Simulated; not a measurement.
## SiCl3 (built on the sites of a database entry of SnI3): following an unstable mode

Aim: this structure of SiCl3 (built on the sites of a database entry of SnI3) is to be tested for unstable modes, and one is followed downhill.

Calculated with an electronic-structure code; DFT PBE, scalar-relativistic, plane waves, norm-conserving pseudopotentials.

The structure was built from a prototype and need not be the compound's stable phase.

## (1) Starting point

The structure is cubic, space group Pm-3m (No. 221). Conventional cell: a = 4.735 Å, b = 4.735 Å, c = 4.735 Å, α = 90.00°, β = 90.00°, γ = 90.00°. Nearest to Si lie 6 Cl at 2.37 Å. Nearest to Cl lie 2 Si at 2.37 Å. Farther neighbours and most contacts between anions are not listed.

## (2) The dispersion

The cell comes from relaxations at this level that are not shown. Stability and thermal properties need the whole zone. Linear response on a 2×2×2 q mesh gives force constants as far as a supercell of that size would.

input.yaml reads:

```yaml
crystal:
  lattice:
    - [4.7349396865, 0.0, 0.0]
    - [0.0, 4.7349396865, 0.0]
    - [0.0, 0.0, 4.7349396865]
  atoms:
    - { symbol: Si, position: [0.0, 0.0, 0.0] }
    - { symbol: Cl, position: [0.5, 0.0, 0.0] }
    - { symbol: Cl, position: [0.0, 0.0, 0.5] }
    - { symbol: Cl, position: [0.0, 0.5, 0.0] }
kpoints:
  mp_grid: { grid: [10, 10, 10] }
hamiltonian:
  xc: pbe
  pseudopotentials: { kind: nc }
scf:
  occupations: { method: methfessel_paxton, width: 0.2 }
output:
  eigenvalues: true
phonons:
  method: dfpt
  qmesh: [2, 2, 2]
  temperatures: { t_max: 1000, t_step: 50 }
  qpath:
    path:
      - [[0.0, 0.0, 0.0], [0.0, 0.5, 0.0], [0.5, 0.5, 0.0], [0.0, 0.0, 0.0], [0.5, 0.5, 0.5], [0.0, 0.5, 0.0]]
      - [[0.5, 0.5, 0.5], [0.5, 0.5, 0.0]]
    npoints: 10
```

Launch:

```bash
> dft run input.yaml --threads 4 --pin off --max-ram 14336MiB --backend cpu --events-out ev --progress --plain --runs-dir out
```

Numbers of over 12 decimals in the logs are rounded to 6 here.

The program printed:

```text
Engine: dft, aarch64-unknown-linux-gnu
Pseudopotentials: kind: nc
Pseudopotential: Si, nc, valence charge 4, recommended cutoff 489.804952 eV (normal), Si.nc.paw
Pseudopotential: Cl, nc, valence charge 7, recommended cutoff 789.130201 eV (normal), Cl.nc.paw (PseudoDojo's, or run here from an input of PseudoDojo's: the run reads no file of this project's for it)
Functional definition: PBE
  parameter kappa = 0.804
  parameter beta = 0.066725
  exchange = pbe_x(kappa = kappa, mu = beta*pi^2/3)
  correlation = pbe_c(beta = beta)
Crystal: 4 atoms, lattice volume = 106.156 Å³
Basis set: ecut = 789.130201 eV, 5377 PW (Γ), exchange–correlation on 90×90×90 points (8 copies of the dense FFT grid, shifted against one another)
Bands: 17, of which v1, the nominal top of the filled ones, is band 13 counted from 1 (12 counted from 0)
Symmetry: 48 space group operations
k-points: 56 of 1000
Non-local potential: Si, projectors of the file, l = 0: 2, l = 1: 2, l = 2: 2
Non-local potential: Cl, projectors of the file, l = 0: 2, l = 1: 2, l = 2: 2
Initial density: superposition of atomic densities (chi_scale 0.1, normalization cell, long waves kept (reshape's long-wave potential 0.02 eV rms))
Initial wavefunctions: pseudopotential atomic-orbital guess
Functional: x = pbe(κ = 0.804, μ = 0.219515), c = pbe(β = 0.066725)
SCF iter   1: F=—  HF=-1456.343293 eV  |F-HF|=—  |Δ(HF+E_count)|=         —  Δρ=2.07e-2  dr2=4.44e-1  ethr=3.10e-3  ⟨swp⟩=8.9  Hψ=6651  notcnv=0
preconditioner: auto → Resta (q_TF=auto, 2.144 Å⁻¹)  ε∞=3.4  [insulator: Δε(μ)=0.179 eV  Ē_g=11.630 eV  σ=0.200 eV  W_gap=0.52  n_scr=18 (ndim 8)  ℏωp=18.0 eV  f_vac=0.143  D(μ)=0.53/eV (n_scr^D=0)  ε∞_Penn≈3.4]
SCF iter   2: F=—  HF=-1456.248477 eV  |F-HF|=—  |Δ(HF+E_count)|=   9.48e-2  S|Δr|=    0.00e0  Δρ=1.01e-2  dr2=6.69e-2  ethr=1.77e-3  ⟨swp⟩=2.8  Hψ=1855  notcnv=0
preconditioner: auto → none  [metal: Δε(μ)=0.064 eV  Ē_g=11.456 eV  σ=0.200 eV  W_gap=0.27  n_scr=18 (ndim 8)  ℏωp=18.0 eV  f_vac=0.152  D(μ)=0.55/eV (n_scr^D=0)]
SCF iter   3: F=—  HF=-1456.247313 eV  |F-HF|=—  |Δ(HF+E_count)|=   1.16e-3  S|Δr|=    0.00e0  Δρ=2.00e-3  dr2=3.42e-3  ethr=2.67e-4  ⟨swp⟩=2.5  Hψ=1586  notcnv=0
SCF iter   4: F=—  HF=-1456.247741 eV  |F-HF|=—  |Δ(HF+E_count)|=   4.27e-4  S|Δr|=    0.00e0  Δρ=2.54e-4  dr2=4.06e-5  ethr=1.37e-5  ⟨swp⟩=2.1  Hψ=1541  notcnv=0
SCF iter   5: F=—  HF=-1456.247792 eV  |F-HF|=—  |Δ(HF+E_count)|=   5.14e-5  S|Δr|=    0.00e0  Δρ=6.77e-5  dr2=2.50e-6  ethr=1.62e-7  ⟨swp⟩=2.4  Hψ=1642  notcnv=0
SCF iter   6: F=—  HF=-1456.247772 eV  |F-HF|=—  |Δ(HF+E_count)|=   2.05e-5  S|Δr|=    0.00e0  Δρ=3.06e-6  dr2=7.80e-9  ethr=9.99e-9  ⟨swp⟩=2.2  Hψ=1529  notcnv=0  defer=10
SCF iter   7: F=—  HF=-1456.247772 eV  |F-HF|=—  |Δ(HF+E_count)|=   7.40e-9  S|Δr|=    0.00e0  Δρ=8.32e-7  dr2=7.69e-10  ethr=3.12e-11  ⟨swp⟩=2.6  Hψ=1692  notcnv=0  defer=11
SCF iter   8: F=—  HF=-1456.247772 eV  |F-HF|=—  |Δ(HF+E_count)|=  7.28e-11  S|Δr|=    0.00e0  Δρ=8.68e-8  dr2=1.14e-11  ethr=3.08e-12  ⟨swp⟩=2.4  Hψ=1640  notcnv=0  defer=11
SCF iter   9: F=-1456.247772 eV  HF=-1456.247772 eV  |F-HF|=2.27e-13  |Δ(HF+E_count)|=  4.55e-13  S|Δr|=    0.00e0  Δρ=1.73e-8  dr2=4.22e-13  ethr=1.00e-12  ⟨swp⟩=10.4  Hψ=6122  notcnv=0
SCF 1 converged in 9 iterations: F = -1456.247772 eV  dr2 = 4.22e-13
phonons: the bands overlap, so this run is a metal and interpolates without the dipole-dipole term. If the crystal is really an insulator or semiconductor, its LO-TO splitting is missing
NSCF: frozen V_eff on 56 k-points
WARN: eigensolver did not converge in 4 slots of this pass, the one above among them; of largest residual over every band (k=25): 1 band(s) unlocked (lowest unlocked band 16, counted from 0; max residual 5.93e-2 eV among the unlocked bands, 5.93e-2 eV over every band); of lowest unlocked band (k=5): band 16
NSCF: frozen V_eff on 216 k-points
DFPT response loops at q = (0, 0, 0) (fractional): preconditioner auto → none (partly filled bands, converged f_vac=0.166); β = 0.50; Broyden in place of MSR1
NSCF: frozen V_eff on 432 k-points
DFPT response loops at q = (0, 0, -0.5) (fractional): mixed as the last ones told, above
NSCF: frozen V_eff on 432 k-points
DFPT response loops at q = (0, -0.5, -0.5) (fractional): mixed as the last ones told, above
NSCF: frozen V_eff on 432 k-points
DFPT response loops at q = (-0.5, -0.5, -0.5) (fractional): mixed as the last ones told, above
SCF converged after 9 iterations
Stability not checked: this state was not tested for a lower state beside it, because cold or Methfessel-Paxton smearing, or corrected tetrahedra, fill the levels in a way that the test cannot read (fill_not_monotonic; see scf.lower_state_search)
Free energy (F): -1456.247772 eV
Harris-Foulkes:  -1456.247772 eV  (|F-HF|=2.27e-13)
Internal energy: -1456.251098 eV  (E = F + TS)
E sigma→0 (E₀):  -1456.248603 eV
Entropy (-TS):   0.003326 eV (0.832 meV/atom)
Fermi energy:    2.208242 eV
--- Per-component energies (eV) ---
  E_band       = -104.240890
  E_kinetic    = 495.764640
  E_local      = -1078.907841  (includes V_loc(G=0)·N_el)
  E_nonlocal   = 201.003228
  E_hartree    = 321.116497
  E_xc         = -407.071758
  E_vxc        = -364.333912  (∫ρ·V_xc dr)
  E_ewald      = -988.155865
  E_smearing   = 0.003326  (= −TS)
  E_closure    = -0.000000  (closes the sum)
  Σ components = -1456.247772   (vs F -1456.247772, Δ=0.00e0)
--- Band table (eV; the first three rows and the last of 56) ---
  k-point 0: bands = [... 9 lower, 0.1529, 0.2364, 0.2364, 0.2364, 7.6351, 8.3154, 8.3154, 8.3154]
  k-point 1: bands = [... 9 lower, 0.1330, 0.2171, 0.2171, 0.2708, 7.7575, 8.3358, 8.4505, 8.4505]
  k-point 2: bands = [... 9 lower, 0.0815, 0.2083, 0.2083, 0.4568, 8.0896, 8.3908, 8.6582, 8.8154]
  k-point 55: bands = [... 9 lower, 1.0673, 1.0673, 1.0673, 4.1168, 4.1168, 4.1168, 6.3148, 8.3704]
--- Phonons (Γ-DFPT): 3 representative perturbations + reference (Σ response iterations 7) ---
  ASR residual: 4.292e-5 → 0.000e0 eV/Å²; symmetrization residual: 1.095e-6 eV/Å²
  ASR residual per site (eV/Å²): 4.29e-5 2.37e-5 2.37e-5 2.37e-5
  Γ frequencies (cm⁻¹): -258.25 -258.25 -258.25 0.00 0.00 0.00 89.29 89.29 89.29 188.42 188.42 188.42
--- Phonons (arbitrary-q DFPT): 4 irreducible q on the 2×2×2 mesh ---
  q = [0.0000, 0.0000, 0.0000] (star 1, of the zone-centre solve; hermiticity 4.31e-7, symmetrization 1.07e-14): -258.25 -258.25 -258.25 -0.00 0.00 0.00 89.29 89.29 89.29 188.42 188.42 188.42
  q = [0.0000, 0.0000, -0.5000] (star 3, 7 solved perturbations in 1332 linear systems a pass and spin channel, the states on 216 of 1000 k-point pairs; hermiticity 3.23e-7, symmetrization 4.34e-14, the responses' own estimated error 7.6e-5 eV/Å²): -252.59 -252.59 63.09 63.69 63.69 101.89 101.89 111.54 127.77 176.81 176.81 300.35
  q = [0.0000, -0.5000, -0.5000] (star 3, 7 solved perturbations in 1332 linear systems a pass and spin channel, the states on 216 of 1000 k-point pairs; hermiticity 1.62e-7, symmetrization 3.53e-14, the responses' own estimated error 7.7e-5 eV/Å²): -247.34 -48.08 43.00 96.87 96.87 100.74 100.74 137.36 141.68 162.34 318.69 318.69
  q = [-0.5000, -0.5000, -0.5000] (star 1, 3 solved perturbations in 468 linear systems a pass and spin channel, the states on 216 of 1000 k-point pairs; hermiticity 2.18e-13, symmetrization 1.05e-13, the responses' own estimated error 7.3e-5 eV/Å²): -241.28 -49.66 -49.66 -49.66 123.23 123.23 130.72 130.72 130.72 327.34 327.34 327.34
  sum rule: each row above includes the acoustic sum rule's correction from the zone centre's row sums; it moved no ω² by more than (0.64 cm⁻¹)²
  mesh force constants: q→R imaginary residual 8.37e-47; ASR residual 4.292e-5 → 0.000e0 eV/Å²; symmetrization residual 7.994e-15 eV/Å²
  interpolated dispersion: 62 rows × 12 modes
  density of states and harmonic sums: on the 14×14×14 q-mesh, interpolated from the force constants of a 2×2×2 supercell (no non-analytic term)
  largest difference from the sums on the solved wave vectors: F 4.73e-2 eV, S 4.92e-5 and C_V 1.10e-5 eV/K
  zero-point energy: 0.080869 eV/cell   skipped modes (ω ≤ 0): 336, of them read as no rigid motion or as one in doubt: 333 (2.722e0 modes/cell left out, lowest -258.25 cm⁻¹)   left out of the sums: 2.27e-1 of the cell's modes: C_V's classical limit lies that fraction below 3 k_B per atom; for a crystal, a wire or a layer, F and S can be off by more, and a phonons.interpolated_qmesh denser along its periods is the remedy for the sampling
```

Run time: 4.6 min. Hardware: 4 threads of Arm Neoverse V1, shared host; peak memory 2.2 GiB; 18 min of CPU time.

This step gave:

```
volume per atom                                         : 26.54 Å³
gap on the k-mesh                                       : 0 eV
sum-rule residual before enforcement                    : 4.29e-5 eV/Å²
lowest frequency on the path                            : -258.2 cm⁻¹
point group                                             : m-3m
highest frequency on the path or at a solved wavevector : 327.3 cm⁻¹
highest optical mode at the zone centre (no LO-TO term) : 188.4 cm⁻¹
lowest optical zone-centre mode                         : -258.2 cm⁻¹
lowest mode on the q mesh (acoustic modes at Γ apart)   : -258.2 cm⁻¹
```

Frequencies (cm⁻¹) solved at each irreducible wavevector; negative means imaginary. Frequencies by wavevector, by row:

```tsv
q in reciprocal lattice units	star	mode 1	mode 2	mode 3	mode 4	mode 10	mode 11	mode 12
0 0 0	1	-258.2	-258.2	-258.2	0	188.4	188.4	188.4
0 0 -0.5	3	-252.6	-252.6	63.1	63.7	176.8	176.8	300.4
0 -0.5 -0.5	3	-247.3	-48.1	43	96.9	162.3	318.7	318.7
-0.5 -0.5 -0.5	1	-241.3	-49.7	-49.7	-49.7	327.3	327.3	327.3
```

Interpolated from a 2×2×2 q mesh. Phonon branches along the path, in cm⁻¹:

```tsv
point	branch 1	branch 2	branch 3	branch 4	branch 9	branch 10	branch 11	branch 12
Γ	-258	-258	-258	0	89	188	188	188
halfway	-255	-255	-121	48	135	183	183	201
X	-253	-253	63	64	128	177	177	300
halfway	-250	-119	24	84	132	170	213	310
M	-247	-48	43	97	142	162	319	319
halfway	-253	-127	-111	58	139	177	202	210
Γ	-258	-258	-258	0	89	188	188	188
halfway	-158	-103	-103	50	137	200	217	217
R	-241	-50	-50	-50	131	327	327	327
halfway	-171	-92	14	49	132	212	224	316
X	-253	-253	63	64	128	177	177	300
jump to R	-241	-50	-50	-50	131	327	327	327
halfway	-197	-49	40	40	136	224	323	323
M	-247	-48	43	97	142	162	319	319
```

Symmetry leaves 4 wavevectors to solve. The lowest mode among them, the acoustic zeros apart, lies at Γ and is imaginary, 258.2i cm⁻¹, so the energy falls along it.

## (3) The mode frozen in, largest atomic shift 0 Å

The mode followed lies at q = (0, 0, -0.5) with frequency 252.6i cm⁻¹ and is 2-fold degenerate, one of the unstable modes though not the softest. At small amplitude the distorted cell has space group no. 63 by a symmetry search on the positions. The undistorted cell that holds it gives the zero of energy on the same k mesh.

System of this step: SiCl3 (built on the sites of a database entry of SnI3). It takes space group Pm-3m (No. 221, cubic). The conventional cell has a = 4.735 Å, b = 4.735 Å, c = 4.735 Å, α = 90.00°, β = 90.00°, γ = 90.00°. Nearest to Si lie 6 Cl at 2.37 Å. Nearest to Cl lie 2 Si at 2.37 Å. Cl has 2 Si at 2.37 Å nearest. Farther neighbours and most contacts between anions are not listed.

input.yaml reads:

```yaml
crystal:
  lattice:
    - [4.7349396865, 0.0, 0.0]
    - [0.0, 4.7349396865, 0.0]
    - [0.0, 0.0, 9.469879373]
  atoms:
    - { symbol: Si, position: [0.0, 0.0, 0.0] }
    - { symbol: Si, position: [0.0, 0.0, 0.5] }
    - { symbol: Cl, position: [0.5, 0.0, 0.0] }
    - { symbol: Cl, position: [0.5, 0.0, 0.5] }
    - { symbol: Cl, position: [0.0, 0.0, 0.25] }
    - { symbol: Cl, position: [0.0, 0.0, 0.75] }
    - { symbol: Cl, position: [0.0, 0.5, 0.0] }
    - { symbol: Cl, position: [0.0, 0.5, 0.5] }
kpoints:
  mp_grid: { grid: [8, 8, 4] }
hamiltonian:
  xc: pbe
  pseudopotentials: { kind: nc }
scf:
  occupations: { method: methfessel_paxton, width: 0.2 }
output:
  forces: true
  stress: true
  eigenvalues: true
```

The program printed:

```text
[...]
Crystal: 8 atoms, lattice volume = 212.311 Å³
Basis set: ecut = 789.130201 eV, 10735 PW (Γ), exchange–correlation on 90×90×180 points (8 copies of the dense FFT grid, shifted against one another)
Bands: 33, of which v1, the nominal top of the filled ones, is band 25 counted from 1 (24 counted from 0)
Symmetry: 32 space group operations
[...]
k-points: 45 of 256
[...]
k-point 0: bands = [... 21 lower, 0.2143, 0.2354, 0.2354, 0.2354, 2.0852, 5.4211, 7.6350, 8.3150, ... 4 higher]
  k-point 1: bands = [... 21 lower, 0.2119, 0.2121, 0.2121, 0.2953, 1.5008, 6.2463, 7.8242, 8.3463, ... 4 higher]
  k-point 2: bands = [... 21 lower, 0.2080, 0.2080, 0.2080, 0.6637, 0.6637, 7.8837, 7.8837, 8.3720, ... 4 higher]
  k-point 44: bands = [... 21 lower, 0.5390, 1.0623, 1.0623, 4.1236, 4.1236, 4.5055, 4.5055, 4.5055, ... 4 higher]
[key lines of the parts left out:]
SCF converged after 7 iterations
Free energy (F): -2912.487224 eV
Fermi energy:    2.134526 eV
P = ⅓ Tr σ = -0.0000 GPa (-0.000 kbar)
```

Elapsed: 12 s, on 4 threads; peak memory 1.1 GiB.

This step gave:

| Item | Value |
| --- | --- |
| pressure | -3.78e-5 GPa |
| energy from the undistorted cell | 0 meV/atom |

The run ends at a pressure of 0.00 GPa.

## (4) The mode frozen in, largest atomic shift 0.32 Å

The atoms are moved along the unstable eigenvector, the largest shift by 0.32 Å, with the cell fixed.

input.yaml, the sections that differ from step 3:

```yaml
crystal:
  lattice:
    - [4.7349396865, 0.0, 0.0]
    - [0.0, 4.7349396865, 0.0]
    - [0.0, 0.0, 9.469879373]
  atoms:
    - { symbol: Si, position: [0.0477881842, 0.0477881842, 0.0] }
    - { symbol: Si, position: [-0.0477881842, -0.0477881842, 0.5] }
    - { symbol: Cl, position: [0.4773260887, -0.0094330577, 0.0] }
    - { symbol: Cl, position: [0.5226739113, 0.0094330577, 0.5] }
    - { symbol: Cl, position: [0.0, 0.0, 0.25] }
    - { symbol: Cl, position: [0.0, 0.0, 0.75] }
    - { symbol: Cl, position: [-0.0094330577, 0.4773260887, 0.0] }
    - { symbol: Cl, position: [0.0094330577, 0.5226739113, 0.5] }
# kpoints, hamiltonian, scf, output: as in step 3
```

The program printed:

```text
[...]
Crystal: 8 atoms, lattice volume = 212.311 Å³
Basis set: ecut = 789.130201 eV, 10735 PW (Γ), exchange–correlation on 90×90×180 points (8 copies of the dense FFT grid, shifted against one another)
Bands: 33, of which v1, the nominal top of the filled ones, is band 25 counted from 1 (24 counted from 0)
Symmetry: 8 space group operations
[...]
k-points: 63 of 256
[...]
k-point 0: bands = [... 21 lower, 0.1403, 0.1427, 0.1609, 0.2881, 2.8209, 5.5405, 7.4530, 7.8791, ... 3 higher]
  k-point 1: bands = [... 21 lower, 0.0859, 0.1330, 0.2353, 0.4747, 2.2277, 6.2321, 7.6124, 7.9023, ... 3 higher]
  k-point 2: bands = [... 21 lower, -0.0091, 0.1513, 0.1513, 1.2474, 1.2474, 7.4422, 7.4422, 7.9571, ... 3 higher]
  k-point 62: bands = [... 21 lower, 0.5308, 0.7861, 0.7861, 3.8902, 3.8902, 5.7071, 5.7071, 5.8192, ... 3 higher]
[key lines of the parts left out:]
SCF converged after 7 iterations
Free energy (F): -2912.840165 eV
Fermi energy:    2.582120 eV
P = ⅓ Tr σ = 4.0087 GPa (40.087 kbar)
```

Elapsed: 18 s, on 4 threads; peak memory 1.2 GiB.

This step gave:

| Item | Value |
| --- | --- |
| pressure | 4.009 GPa |
| energy from the undistorted cell | -44.42 meV/atom |

The energy, extrapolated to zero smearing, is -44.42 meV/atom against the undistorted cell.

The run ends at a pressure of 4.01 GPa, with forces up to 0.70 eV/Å.

## (5) Energy along the mode, all amplitudes (two of the runs are shown above)

An imaginary frequency means negative curvature, so the energy should fall and then rise again as anharmonic terms take over.

Numbers from this step:

```
depth at the lowest point sampled  : 44.42 meV/atom
largest atomic shift at that point : 0.32 Å
```

Table of energy from the parent by largest atomic shift:

```tsv
largest atomic shift (Å)	energy from the parent (meV/atom)
0.000	0
0.040	-1.72
0.080	-6.69
0.140	-18.9
0.220	-37.8
0.320	-44.4
0.450	27.7
```

Displacement at unit largest shift by atom:

```tsv
atom	x (Å)	y (Å)	z (Å)	size
Si1	0.707	0.707	0.000	1.000
Si2	-0.707	-0.707	0.000	1.000
Cl3	-0.335	-0.140	0.000	0.363
Cl4	0.335	0.140	0.000	0.363
Cl5	0.000	0.000	0.000	0.000
Cl6	0.000	0.000	0.000	0.000
Cl7	-0.140	-0.335	0.000	0.363
Cl8	0.140	0.335	0.000	0.363
```

The lowest of the steps tried is at 0.32 Å, 44.4 meV/atom below the parent; the bottom of the well need not coincide with a step.

(Continued in part 2 of 2.)

[Logs are printed without paths, hosts, clocks, repeated set-up lines and the standing remarks that a program may print on its own settings, such as how far it seeks lower states.]

[Hosts, paths, dates, database ids (printed as entryN), source tags and the programs' standing remarks are cut or masked in the printed files.]
